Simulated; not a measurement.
## Ba2C (model cell, started as cuprite), mode at q = (0, 0, -0.5) of 117.7i cm⁻¹, pattern of space group no. 35: energy from the parent against largest atomic shift, fitted and tested on a withheld row

System: Ba2C (model cell, started as cuprite), mode at q = (0, 0, -0.5) of 117.7i cm⁻¹, pattern of space group no. 35, 4 C and 8 Ba in the cell. Cell as run: a = 6.182, b = 6.182, c = 12.364 Å, angles 90.0, 90.0, 90.0°, 12 atoms. From the study “What Ba2C (model cell, started as cuprite) distorts into”.

Method: DFT PBEsol, scalar-relativistic, plane waves, PAW. Settings shared by all rows: cutoff 420 eV, Methfessel-Paxton occupations, smearing width 0.2 eV. Each path keeps the symmetry of its pattern, so a lower phase may lie along a pattern not tried. Spin-orbit coupling is left out, which can matter for the heavy elements here. The starting cell was built on a prototype and not taken from a measurement, so the phase need not exist.

Results; the value marked ? is withheld:

```
largest atomic shift (Å)  energy from the parent (meV/atom)
                       0                               0.00
                    0.04                              -0.14
                    0.08                              -0.56
                    0.14                              -1.65
                    0.22                              -3.81
                    0.32                              -7.06
                    0.45                                  ?
                     0.6                             -10.39
```

Fit the rows given and predict the energy from the parent at largest atomic shift = 0.45 Å.

**Law.** Measured from the parent, where it is zero, the energy is expanded in even powers of the amplitude, as for a mode whose two signs are alike. In symbols, E = c2 u² + c4 u⁴ + c6 u⁶, with energy from the parent in meV/atom.

**Fit.** Least squares on 6 rows gives c2 = -87.9512, c4 = 194.184 and c6 = -83.4583.

```
largest atomic shift (Å)  computed      fit  computed − fit
                    0.04     -0.14   -0.140           0.000
                    0.08     -0.56   -0.555          -0.005
                    0.14     -1.65   -1.650           0.000
                    0.22     -3.81   -3.811           0.001
                    0.32     -7.06   -7.060           0.000
                     0.6    -10.39  -10.390           0.000
```

The quadratic term is negative, so the parent is unstable along this mode; the fit's minimum lies at u = 0.525 Å, 11.2 meV/atom down.

**Prediction.** At largest atomic shift = 0.45 Å the law predicts -10.540 meV/atom. The computed value is -10.61 meV/atom, 0.070 below the prediction (0.7 % of it). The row lies between fitted rows, so this is an interpolation. The miss is 32 times the rms residual of the fit, 0.002.

Wall times in the study that this comes from, which may hold more runs than are used here (PBEsol, Ba2C, cutoff 420 eV), all on 8 threads of Arm Neoverse V2, shared host:

| run | atoms | k-mesh | q-mesh | runs | wall time |
| --- | --- | --- | --- | --- | --- |
| SCF | 6 | 4×4×4 | – | 1 | 0.72 s |
| cell relaxation | 6 | 6×6×6 | – | 3 | 2.9 to 8.2 s each |
| DFPT phonons | 6 | 6×6×6 | – | 1 | 26 s |
| DFPT phonons | 6 | 6×6×6 | 2×2×2 | 1 | 2 min |
| SCF | 12 | 6×6×4 | – | 47 | 6 to 13 s each |
| cell relaxation | 12 | 6×6×4 | – | 5 | 2.5 to 7 min each |
| cell relaxation | 3 | 10×10×10 | – | 2 | 1.8 to 1.9 s each |
| DFPT phonons | 3 | 10×10×10 | – | 2 | 6.3 to 6.6 s each |
| cell relaxation | 6 | 8×8×6 | – | 1 | 14 s |
| DFPT phonons | 6 | 8×8×6 | – | 1 | 2.5 min |

[Logs are printed without paths, hosts, clocks, repeated set-up lines and the standing remarks that a program may print on its own settings, such as how far it seeks lower states.]

[Hosts, paths, dates, database ids (printed as entryN), source tags and the programs' standing remarks are cut or masked in the printed files.]
